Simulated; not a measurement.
Records of electronic-structure calculations.

**SnO2(110) slab (252 atoms): repeated cells from small to large**

The cell holds 252 atoms: 84 Sn and 168 O. Cell: a = 22.302 Å, b = 20.097 Å, c = 17.935 Å, α = 90.0°, β = 90.0°, γ = 90.0°. It derives from SnO2 (rutile). rutile SnO2 (cell 4.737, 4.737, 3.186, 90, 90, 90), (110) slab of 2 repeat layers, 7 x 3 surface cells, 12 A of vacuum; atoms within 2.01 A of the bottom held; not relaxed, displaced by a Gaussian of 0.02 A. Vacuum lies along c.

- method: Kohn-Sham DFT, RPBE, PAW (set soft_2), plane waves (and 2 further levels or steps)
- program: unnamed code
- settings of one run: cutoff 420 eV, 1×1×1 k-mesh, Gaussian occupations, smearing width 0.05 eV, threads 5, outputs asked (dos, eigenvalues, forces, populations), repeats 1×1×1, PAW set soft 2
- cost: 5 runs, 3.7 min in all on 1 × NVIDIA H100 80GB HBM3 with 5 threads of AMD EPYC 7R13 (Zen 3), shared host (the runs of this entry)
- notes: One k-point samples the zone, so gaps and level spacings can miss the band edges. In some support-function runs the search for missed states was left out or partial. The geometry was built by rule, was displaced at random and isn’t relaxed at this level: its force components are 1.1 eV/Å r.m.s. Beside vacuum, support functions can miss their usual error bounds without a warning.
- free energy per atom: -2390.0172 eV/atom
- r.m.s. force component: 1.132 eV/Å
- spacing of highest filled and lowest empty level: 0.3273 eV
- wall time of the 5 DFT runs: 3.7 min

With support functions, the time grows as the 1.0 power of the atom count between the two largest sizes, 252 and 1008 atoms. At 1008 atoms truncation (run in mixed precision) changes the energy by +0.003 meV/atom and takes 0.97 times the time of the full density matrix.

[Hosts, paths, dates, database ids (printed as entryN), source tags and the programs' standing remarks are cut or masked in the printed files.]
